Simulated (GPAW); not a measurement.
# wurtzite (GaN)₁₋ₓ(AlN)ₓ at x = 0.25: the N K absorption edge, part 2 of 3

Aim: the N K edge in wurtzite (GaN)₁₋ₓ(AlN)ₓ at x = 0.25, one member of a composition series.

GPAW 26.7.0; X-ray absorption from dipole matrix elements to empty bands, plane-wave PAW revPBE.

So far. Step 3 (The field without a hole): The mesh shows a gap of 2.44 eV. The excited electron is kept all the same, so that all members of the series, with or without a gap, are treated alike.

## (5) Spectrum with XCH, N atom 2

The holes are 5.1 Å apart. In GPAW the data set carries the hole's charge, so charge=0 means a charged cell and charge=-1 a neutral one. The excited electron is kept in the cell, where it fills the lowest empty states and screens the hole. After the field has converged, empty bands are computed with the density fixed and the dipole matrix elements are summed.

The absorber has 1 Al at 1.87 Å, 2 Ga at 1.95 Å and 1 Ga at 1.96 Å (distorted tetrahedral).

Contents of xas.py:

```python
import numpy as np
from ase import Atoms
from ase.parallel import parprint, paropen
from gpaw import GPAW, PW, FermiDirac, Mixer, MixerDif, setup_paths
from gpaw.test import gen
setup_paths.insert(0, '.')
gen('N', name='fch1s', xcname='revPBE', corehole=(1, 0, 1), write_xml=True)
from gpaw.mpi import world
world.barrier()

atoms = Atoms('AlNGaNGaNGaNGaNGaNGaNAlN',
    cell=[[6.3395, 0, 0],
     [0, 5.490168, 0],
     [0, 0, 5.13425]],
    scaled_positions=[[0.9970426, 0.9980468, 0.9990147],
     [0.9995041, 0.3194414, 0.1175633],
     [0.9982215, 0.3295072, 0.4999104],
     [0.9909323, 0.9944504, 0.6328615],
     [0.2479322, 0.4995806, 0.0013757],
     [0.2407693, 0.8396046, 0.1167453],
     [0.2475396, 0.8362227, 0.4999031],
     [0.2498367, 0.4990003, 0.6202574],
     [0.5021554, 0.9966964, 0.0003457],
     [0.50155, 0.3339363, 0.1203726],
     [0.5035267, 0.3333885, 0.5017997],
     [0.5088056, 0.9931651, 0.6173921],
     [0.7532398, 0.503337, 0.0004306],
     [0.7588318, 0.8382641, 0.1334907],
     [0.752468, 0.8345125, 0.4995022],
     [0.7521115, 0.5131049, 0.6184063]],
    pbc=True)
atoms.calc = calc = GPAW(legacy_gpaw=True, mode=PW(500, force_complex_dtype=True), xc='revPBE', setups={1: 'fch1s'},
    kpts={'size': (3, 3, 3), 'gamma': True}, occupations=FermiDirac(0.04),
    charge=-1, mixer=Mixer(0.1, 5, 50), maxiter=150,
    convergence={'density': 0.0001, 'eigenstates': 1e-6}, txt='scf.txt')
energy = atoms.get_potential_energy() + calc.get_reference_energy()
ef = calc.get_fermi_level()
out = dict(energy=energy, fermi=ef, forces=atoms.get_forces().tolist())
parprint(f'all-electron energy {energy:.4f} eV, Fermi level {ef:.4f} eV')
ev = np.array([[calc.get_eigenvalues(k, s) for k in range(len(calc.get_ibz_k_points()))] for s in range(calc.get_number_of_spins())])
out['homo'], out['lumo'], out['counts'] = ev[ev < ef].max(), ev[ev > ef].min(), sorted(set((ev < ef).sum((0, 2)).tolist()))
out['filled'] = (ev[:, 0] < ef).sum(1).tolist()

from ase.units import Ha
from gpaw.xas import dipole_matrix_elements
nb = int(calc.get_number_of_electrons() / 2) + 93
top, nb = nb, nb + 8 + nb // 12
nscf = calc.fixed_density(kpts={'size': (4, 4, 5), 'gamma': True}, nbands=nb,
    convergence={'bands': top, 'eigenstates': 5e-3}, maxiter=60, txt='nscf.txt')
cell = atoms.cell.array
ops = [cell.T @ U.T @ np.linalg.inv(cell.T) for U in nscf.wfs.kd.symmetry.op_scc]
filled = [32]  # bands filled in the ground state, by spin
E = np.arange(-6, 30, 0.1)
fwhm = np.interp(E, [4, 25], [0.9, 3.5])
Y, X, zero, highest = 0, 0, 1e9, 1e9
for spin in range(nscf.get_number_of_spins()):
    wfs = nscf.wfs
    mine = wfs.bd.get_slice()  # this rank's bands
    A = dipole_matrix_elements(wfs.setups[1])
    eps = np.zeros((wfs.kd.nibzkpts, nb))
    d = np.zeros((3, A.shape[1], wfs.kd.nibzkpts, nb), complex)
    for kpt in wfs.kpt_u:
        if kpt.s == spin and 1 in kpt.P_ani:
            eps[kpt.k, mine] = kpt.eps_n * Ha
            d[:, :, kpt.k, mine] = (kpt.weight * wfs.nspins / 2) ** 0.5 * np.inner(A, kpt.P_ani[1])
    world.sum(eps)
    world.sum(d)
    T = np.einsum('amkn,bmkn->abkn', d, d.conj()).real
    T = sum(np.einsum('ai,ijkn,bj->abkn', R, T, R) for R in ops) / len(ops)
    empty = np.ones_like(eps, bool) & (np.arange(nb) >= filled[spin])
    zero, highest = min(zero, eps[empty].min()), min(highest, eps[:, top - 1].min())
    lines = [(eps, T, empty)] if spin == 0 else lines + [(eps, T, empty)]
for eps, T, empty in lines:
    f = np.einsum('aakn->akn', T).reshape(3, -1)
    x = eps.ravel() - zero
    w = np.interp(x, E, fwhm) / 2.35482
    g = np.exp(-0.5 * ((E[:, None] - x) / w) ** 2) / (w * (2 * np.pi) ** 0.5)
    Y = Y + (f * empty.ravel()) @ g.T
    X = X + (f * ~empty.ravel()) @ g.T
out.update(E=E.round(2).tolist(), xas=Y.tolist(), xes=X.tolist(), zero=zero, valid=highest - zero, nk=len(eps), nb=nb)
for i in range(0, len(E), 10):
    parprint(f'{E[i]:7.2f}', *(f'{v:10.3e}' for v in Y[:, i]))
import json
with paropen('out.json', 'w') as f:
    json.dump(out, f)
```

Command:

```console
> OMP_NUM_THREADS=1 mpirun -n 4 gpaw python xas.py
```

Numbers of over 12 decimals in the logs are rounded to 6 here.

Output:

```text
Input parameters:
  charge: -1
  convergence: {density: 0.0001,
                eigenstates: 1e-06}
  kpts: {gamma: True,
         size: (3, 3, 3)}
  maxiter: 150
  mixer: {backend: pulay,
          beta: 0.1,
          method: separate,
          nmaxold: 5,
          weight: 50}
  mode: {ecut: 500.0,
         force_complex_dtype: True,
         name: pw}
  occupations: {fixmagmom: False,
                name: fermi-dirac,
                width: 0.04}
  setups: {1: fch1s}
  xc: revPBE

Initialize ...

[... PAW data sets ...]

Reference energy: -341990.086577  # eV

Spin-paired calculation

[... convergence settings ...]
Symmetries present (total): 1
  [... symmetry matrices ...]

27 k-points: 3 x 3 x 3 Monkhorst-Pack grid
14 k-points in the irreducible part of the Brillouin zone
       k-points in crystal coordinates                weights
   0:     0.00000000    0.00000000    0.00000000          1/27
   1:     0.00000000    0.00000000    0.33333333          2/27
   2:     0.00000000    0.33333333   -0.33333333          2/27
   3:     0.00000000    0.33333333    0.00000000          2/27
   4:     0.00000000    0.33333333    0.33333333          2/27
   5:     0.33333333   -0.33333333   -0.33333333          2/27
   6:     0.33333333   -0.33333333    0.00000000          2/27
   7:     0.33333333   -0.33333333    0.33333333          2/27
   8:     0.33333333    0.00000000   -0.33333333          2/27
   9:     0.33333333    0.00000000    0.00000000          2/27
          ...
  13:     0.33333333    0.33333333    0.33333333          2/27

Wave functions: Plane wave expansion
  Cutoff energy: 500.000 eV
  Number of coefficients (min, max): 4501, 4546
  Pulay-stress correction: 0.000000 eV/Ang^3 (de/decut=0.000000)
  Using FFTW library
  Wavefunction extrapolation:
    Improved wavefunction reuse through dual PAW basis

Occupation numbers: Fermi-Dirac:
  width: 0.0400  # eV

Eigensolver
   Davidson(niter=2)

Densities:
  Coarse grid: 35*30*27 grid
  Fine grid: 70*60*54 grid
  Total Charge: 0.000000

Density mixing:
  Method: separate
  Backend: pulay
  Linear mixing parameter: 0.1
  old densities: 5
  Width of damping distribution: 1.1
  Damping of long wavelength oscillations: 50

[... Hamiltonian set-up ...]
Number of atoms: 16
Number of atomic orbitals: 64
Number of bands in calculation: 43
Number of valence electrons: 65
Bands to converge: occupied

... initialized

Initializing position-dependent things.

Density initialized from atomic densities
Creating initial wave functions:
  43 bands from LCAO basis set

    .---------------Al
   /|               |
  / |       N       N
 *  |  Ga       Al  |
 |  | N        N    |
 |  |     Ga      Ga|
 |  .--N----Ga--N---.
 | /  Ga  N    Ga N/
 |/               /
 *---------------*

Atomic positions and initial magnetic moments

Positions:
   0 Al     6.320752    5.479445    5.129191    ( 0.0000,  0.0000,  0.0000)
   1 N      6.336356    1.753787    0.603599    ( 0.0000,  0.0000,  0.0000)
   2 Ga     6.328225    1.809050    2.566665    ( 0.0000,  0.0000,  0.0000)
   3 N      6.282015    5.459700    3.249269    ( 0.0000,  0.0000,  0.0000)
   4 Ga     1.571766    2.742781    0.007063    ( 0.0000,  0.0000,  0.0000)
   5 N      1.526357    4.609570    0.599400    ( 0.0000,  0.0000,  0.0000)
   6 Ga     1.569277    4.591003    2.566627    ( 0.0000,  0.0000,  0.0000)
[...]
13 N      4.810614    4.602211    0.685375    ( 0.0000,  0.0000,  0.0000)
  14 Al     4.770271    4.581614    2.564569    ( 0.0000,  0.0000,  0.0000)
  15 N      4.768011    2.817032    3.175053    ( 0.0000,  0.0000,  0.0000)

Unit cell:
           periodic     x           y           z      points  spacing
  1. axis:    yes    6.339500    0.000000    0.000000    35     0.1811
  2. axis:    yes    0.000000    5.490168    0.000000    30     0.1830
  3. axis:    yes    0.000000    0.000000    5.134250    27     0.1902

  Lengths:   6.339500   5.490168   5.134250
  Angles:   90.000000  90.000000  90.000000

Effective grid spacing dv^(1/3) = 0.1847

iter:   1  -123.969503
iter:   2  -115.477895   -0.96  -0.60
iter:   3  -105.641130   -0.26  -0.69
iter:   4  -105.620978   -1.78  -1.10
iter:   5  -105.815868   -1.76  -1.18
iter:   6  -105.775447   -1.35  -1.53
iter:   7  -105.562100   -1.78  -1.65
iter:   8  -105.548728   -3.28  -2.25
iter:   9  -105.551460c  -3.33  -2.47
iter:  10  -105.546315c  -3.58  -2.38
iter:  11  -105.546905c  -3.75  -2.94
iter:  12  -105.546174c  -4.43  -2.89
iter:  13  -105.546188c  -5.20  -3.35
iter:  14  -105.546185c  -5.07  -3.41
iter:  15  -105.546152c  -5.57  -3.47
iter:  16  -105.546154c  -6.34c -4.05c

Converged after 16 iterations.

Dipole moment: (4.767390, 9.248515, -6.191990) |e|*Ang

Energy contributions relative to reference atoms: (reference = -341990.086577)

Kinetic:       +233.602405
Potential:     -201.886836
External:        +0.000000
XC:            -137.025403
Entropy (-ST):   -0.021294
Local:           -0.225673
SIC:             +0.000000
--------------------------
Free energy:   -105.556801
Extrapolated:  -105.546154

Showing only first 2 kpts
 Kpt  Band  Eigenvalues  Occupancy
  0    30      6.30846    2.00000
  0    31      6.33575    2.00000
  0    32      8.53896    2.00000
  0    33     10.96665    0.00010

  1    30      6.14393    2.00000
  1    31      6.17209    2.00000
  1    32      9.93594    2.00000
[...]
Fermi level: 10.57004

No gap
No difference between direct/indirect transitions

Forces in eV/Ang:
  0 Al    0.01586   -0.76619   -0.17785
  1 N    -0.02484   -1.31019   -0.32945
  2 Ga    0.00880    0.10300    1.20899
  3 N    -0.08293    0.25942    0.19684
  4 Ga    1.13450    0.74548   -0.44572
  5 N    -0.37895    0.26970    0.03905
  6 Ga    0.23907    0.02216    0.04187
[...]
13 N     0.42051    0.28700    0.14896
 14 Al   -0.21197    0.05601    0.10743
 15 N     0.14602   -0.01691   -0.13571
Scalar-relativistic atomic revPBE calculation for N (Nitrogen, Z=7)
Core hole in 1s state (1s occupation: 1.0)
300 radial gridpoints.
|------------------------------------------------|
|------------------------------------------------|
[... the atom generator's iteration count ...]

Energy contributions:
-------------------------
Kinetic:      +38.936128
XC:            -4.786896
Potential:    -73.200244
-------------------------
Total:        -39.051011

state      eigenvalue         ekin         rmax
-----------------------------------------------
1s^1.0 :   -16.795651    23.734607        0.144
2s^2.0 :    -1.346526     3.193993        0.909
2p^3.0 :    -0.919464     2.937845        0.789
-----------------------------------------------
(units: Bohr and Hartree)

Generating PAW setup
Kinetic energy of the core from tauc = 23.749741
Cutoffs:
rc(s)=1.140
rc(p)=1.000
rc(d)=1.090
rc(vbar)=1.120
rc(comp)=1.090
rc(nct)=1.140

Kinetic energy of the core states: 23.734607
Charge: 1.0
Core electrons: 1.0
Valence electrons: 5.0
Pseudo-core charge: 0.003676
Shape function alpha=8.417
Pseudo-electron charge 4.919007
state    eigenvalue         norm
--------------------------------
2s(2) :    -1.346526     1.101578
*s    :    -0.346526
2p(3) :    -0.919464     0.904058
*p    :     0.080536
*d    :     0.000000
--------------------------------

Diagonalizing with gridspacing h=0.050

state   all-electron     PAW
-------------------------------
2s:      -1.346526    -1.348014
2p:      -0.919464    -0.923525
*d:                   -0.068331
*f:                   -0.014296
-------------------------------
all-electron energy -342095.6327 eV, Fermi level 10.5700 eV
[...]
27.00  8.245e-05  9.427e-05  8.200e-05
  28.00  9.023e-05  9.360e-05  7.275e-05
  29.00  8.789e-05  8.748e-05  5.766e-05
```

Run time: 1.9 min. Hardware: 4 MPI ranks of Arm Neoverse V2, shared host; peak memory 0.48 GiB; 7.5 min of CPU time.

The N K spectrum, N atom 2, excited-electron core hole (neutral cell) (energy from the bottom of the conduction band, which holds the excited electron; intensity scaled to a mean of 1 over the first 20 eV):

```csv
E (eV),isotropic,ε ∥ x,ε ∥ y,ε ∥ z
-2.0,0.00,0.00,0.00,0.00
-1.5,0.00,0.00,0.00,0.00
-1.0,0.00,0.00,0.00,0.00
-0.5,0.00,0.00,0.00,0.00
0.0,0.00,0.01,0.01,0.00
0.5,0.03,0.05,0.04,0.02
1.0,0.11,0.14,0.15,0.05
1.5,0.25,0.31,0.32,0.13
2.0,0.60,0.72,0.61,0.48
2.5,1.28,1.32,1.05,1.46
3.0,1.98,1.99,1.36,2.58
3.5,2.16,2.24,1.38,2.84
4.0,2.08,2.45,1.23,2.57
4.5,2.12,2.91,1.19,2.26
5.0,2.35,3.33,1.62,2.10
5.5,2.23,2.70,2.02,1.98
6.0,1.93,1.75,2.07,1.96
6.5,1.75,1.31,2.00,1.92
7.0,1.69,1.24,1.97,1.85
7.5,1.68,1.24,1.96,1.83
8.0,1.56,1.16,1.89,1.61
8.5,1.33,1.10,1.66,1.23
9.0,1.09,1.09,1.29,0.88
9.5,0.90,1.09,1.00,0.62
10.0,0.80,1.05,0.89,0.47
10.5,0.78,0.99,0.93,0.43
11.0,0.80,0.94,0.97,0.48
11.5,0.79,0.89,0.92,0.57
12.0,0.75,0.80,0.79,0.66
12.5,0.67,0.66,0.62,0.73
13.0,0.57,0.52,0.47,0.72
13.5,0.48,0.40,0.36,0.66
14.0,0.41,0.33,0.31,0.59
14.5,0.39,0.31,0.33,0.53
15.0,0.40,0.32,0.38,0.51
15.5,0.43,0.36,0.43,0.51
16.0,0.47,0.40,0.48,0.53
16.5,0.50,0.43,0.50,0.56
17.0,0.53,0.47,0.51,0.60
17.5,0.57,0.52,0.53,0.66
18.0,0.64,0.60,0.58,0.72
18.5,0.72,0.71,0.66,0.78
19.0,0.79,0.81,0.74,0.81
19.5,0.85,0.89,0.84,0.82
20.0,0.90,0.94,0.93,0.83
20.5,0.95,0.97,1.03,0.84
21.0,1.00,1.00,1.13,0.87
21.5,1.04,1.00,1.21,0.90
22.0,1.05,0.98,1.25,0.93
22.5,1.03,0.93,1.23,0.94
23.0,0.98,0.84,1.17,0.93
23.5,0.91,0.75,1.08,0.89
24.0,0.83,0.66,0.98,0.84
24.5,0.76,0.60,0.89,0.79
```

Main maxima below 24 eV (height): 3.4 eV (2.16), 5.1 eV (2.37) and 22.0 eV (1.05). A K edge sees empty p states on the absorber.

The total-energy difference is 406.98 eV. One term is added: -7.82 eV, since the hole is spin-paired here and a spin-polarised one costs that much less in the free atom (computed apart). The photon energy is then 399.16 eV. The functional leaves an error of a few eV in such absolute values.

## (6) Reference energy of the cell

The absorbing element, whose data set is made anew, changes for the next run, so it gets a reference energy of its own.

Contents of scf.py:

```python
import numpy as np
from ase import Atoms
from ase.parallel import parprint, paropen
from gpaw import GPAW, PW, FermiDirac, Mixer, MixerDif, setup_paths
from gpaw.test import gen
setup_paths.insert(0, '.')
gen('Ga', name='nch1s', xcname='revPBE', corehole=(1, 0, 0), write_xml=True)
from gpaw.mpi import world
world.barrier()

atoms = Atoms('AlNGaNGaNGaNGaNGaNGaNAlN',
    cell=[[6.3395, 0, 0],
     [0, 5.490168, 0],
     [0, 0, 5.13425]],
    scaled_positions=[[0.9970426, 0.9980468, 0.9990147],
     [0.9995041, 0.3194414, 0.1175633],
     [0.9982215, 0.3295072, 0.4999104],
     [0.9909323, 0.9944504, 0.6328615],
     [0.2479322, 0.4995806, 0.0013757],
     [0.2407693, 0.8396046, 0.1167453],
     [0.2475396, 0.8362227, 0.4999031],
     [0.2498367, 0.4990003, 0.6202574],
     [0.5021554, 0.9966964, 0.0003457],
     [0.50155, 0.3339363, 0.1203726],
     [0.5035267, 0.3333885, 0.5017997],
     [0.5088056, 0.9931651, 0.6173921],
     [0.7532398, 0.503337, 0.0004306],
     [0.7588318, 0.8382641, 0.1334907],
     [0.752468, 0.8345125, 0.4995022],
     [0.7521115, 0.5131049, 0.6184063]],
    pbc=True)
atoms.calc = calc = GPAW(legacy_gpaw=True, mode=PW(500, force_complex_dtype=True), xc='revPBE', setups={6: 'nch1s'},
    kpts={'size': (3, 3, 3), 'gamma': True}, occupations=FermiDirac(0.02),
    charge=0, mixer=Mixer(0.1, 5, 50), maxiter=150,
    convergence={'density': 0.0001, 'eigenstates': 1e-6}, txt='scf.txt')
energy = atoms.get_potential_energy() + calc.get_reference_energy()
ef = calc.get_fermi_level()
out = dict(energy=energy, fermi=ef, forces=atoms.get_forces().tolist())
parprint(f'all-electron energy {energy:.4f} eV, Fermi level {ef:.4f} eV')
ev = np.array([[calc.get_eigenvalues(k, s) for k in range(len(calc.get_ibz_k_points()))] for s in range(calc.get_number_of_spins())])
out['homo'], out['lumo'], out['counts'] = ev[ev < ef].max(), ev[ev > ef].min(), sorted(set((ev < ef).sum((0, 2)).tolist()))
out['filled'] = (ev[:, 0] < ef).sum(1).tolist()
import json
with paropen('out.json', 'w') as f:
    json.dump(out, f)
```

Command:

```console
> OMP_NUM_THREADS=1 mpirun -n 4 gpaw python scf.py
```

Output:

```text
Input parameters:
  convergence: {density: 0.0001,
                eigenstates: 1e-06}
  kpts: {gamma: True,
         size: (3, 3, 3)}
  maxiter: 150
  mixer: {backend: pulay,
          beta: 0.1,
          method: separate,
          nmaxold: 5,
          weight: 50}
  mode: {ecut: 500.0,
         force_complex_dtype: True,
         name: pw}
  occupations: {fixmagmom: False,
                name: fermi-dirac,
[...]
4s(2) :    -0.326311     1.132991
*s    :     0.673689
4p(1) :    -0.092959     1.011308
*p    :     0.907041
*d    :     0.000000
--------------------------------

Diagonalizing with gridspacing h=0.050

state   all-electron     PAW
-------------------------------
4s:      -0.326311    -0.326463
4p:      -0.092959    -0.093044
*d:                    0.026030
*f:                    0.060048
-------------------------------
all-electron energy -342502.6120 eV, Fermi level 7.0722 eV
[key lines of the parts left out:]
Converged after 17 iterations.
Dipole moment: (4.709724, 9.377675, -6.120405) |e|*Ang
Free energy:    -91.976066
Fermi level: 7.07219
```

Elapsed: 23 s, on 4 MPI ranks; peak memory 0.27 GiB.

Reference energy: -342502.612 eV with the cores included.

(Part 2 of 3 ends here.)

[Banner, clock and machine lines of the logs are left out without a mark of their own.]

[Logs are printed without paths, hosts, clocks, repeated set-up lines and the standing remarks that a program may print on its own settings, such as how far it seeks lower states.]

[Hosts, paths, dates, database ids (printed as entryN), source tags and the programs' standing remarks are cut or masked in the printed files.]

[Lists of maxima count a maximum above −3 eV only where it reaches 4 % of the highest in the window and stands out from its surroundings by 2 % of it (1.5 % where it reaches 55 %); shoulders and weaker maxima are passed over, and of the rest the first, up to two pre-edge ones and the few strongest are named.]
